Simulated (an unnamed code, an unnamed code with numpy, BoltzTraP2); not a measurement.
## HgH2 (invented, rutile type): Seebeck coefficient, 600 K against p-type doping, fitted and tested on a withheld row

System: HgH2 (invented, rutile type), 2 Hg and 4 H in the cell, space group P4_2/mnm. Cell as run: a = 5.125, b = 5.125, c = 3.347 Å, angles 90.0, 90.0, 90.0°, 6 atoms. From the study “Band extrema and thermoelectric coefficients of HgH2 (invented, rutile type)”.

Method: DFT PBEsol, scalar-relativistic, plane waves, PAW (unnamed code). Settings shared by all rows: cutoff 420 eV. Semilocal functionals usually give gaps that are too small, and light masses that are too light along with them. Spin–orbit coupling is left out, which can shift and split bands of the heavier elements. The structure was built on a prototype and is not known to exist; its stability against other structures was not tested.

Boltzmann transport in rigid bands with a constant relaxation time, without phonon drag. Mean of the diagonal.

Results; the value marked ? is withheld:

```csv
p-type doping (cm⁻³),"Seebeck coefficient, 600 K (μV/K)"
1.000e17,938.9
1.000e18,740.5
3.000e18,645.8
1.000e19,?
3.000e19,447.4
1.000e20,343.6
3.000e20,249.0
1.000e21,146.8
```

Q: Fit the rows given and predict the Seebeck coefficient, 600 K at p-type doping = 1.000e19 cm⁻³.

**Law.** For a non-degenerate semiconductor the Seebeck coefficient moves by (k/e) ln 10 = 198 μV/K for each decade of carriers, a straight line in log10 n. Only rows with |S| over 200 μV/K (a picked bound, near the onset of degeneracy) and past any maximum of |S| are used. In symbols, S = c0 + c1 log10 n, with Seebeck coefficient, 600 K in μV/K.

**Fit.** Least squares on 6 rows: the means are 18.9052 for log10 n and 560.867 for the value; the sums about the means are Sxx = 8.62863 and Sxy = -1712.14. So c1 = Sxy/Sxx = -198.425 and c0 = 560.867 − c1 × 18.9052 = 4312.13.

```csv
p-type doping (cm⁻³),log10 n,computed,fit,computed − fit
1.000e17,17,938.9,938.90,0.00
1.000e18,18,740.5,740.48,0.02
3.000e18,18.477,645.8,645.83,-0.03
3.000e19,19.477,447.4,447.41,-0.01
1.000e20,20,343.6,343.63,-0.03
3.000e20,20.477,249.0,248.98,0.02
```

The slope is -198 μV/K a decade, 100 % of the non-degenerate 198.

**Prediction.** At p-type doping = 1.000e19 cm⁻³, log10 n = 19, so the law predicts 542.05 μV/K. The computed value is 542.1 μV/K, within one unit of its last digit of the prediction. The row lies between fitted rows, so this is an interpolation. The miss is of the size of the rounding of the printed values.

Wall times in the study that this comes from, which may hold more runs than are used here (unnamed code, PBEsol, HgH2, 6 atoms, cutoff 420 eV), all on 4 threads of Arm Neoverse V2, shared host:

| run | k-mesh | dense mesh | runs | wall time |
| --- | --- | --- | --- | --- |
| SCF | 4×4×6 | – | 1 | 0.94 s |
| cell relaxation | 4×4×6 | – | 1 | 11 s |
| cell relaxation | 6×6×8 | – | 2 | 3 to 8.5 s each |
| SCF, dense-mesh levels and bands, from a saved state | 6×6×8 | 10×10×14 | 1 | 5.7 s |
| SCF and states at listed k-points, from a saved state | 6×6×8 | – | 3 | 2.6 to 4.7 s each |

[Launcher and loader lines and one remark on files are left out of these logs.]

[Logs are printed without paths, hosts, clocks, repeated set-up lines and the standing remarks that a program may print on its own settings, such as how far it seeks lower states.]

[Hosts, paths, dates, database ids (printed as entryN), source tags and the programs' standing remarks are cut or masked in the printed files.]
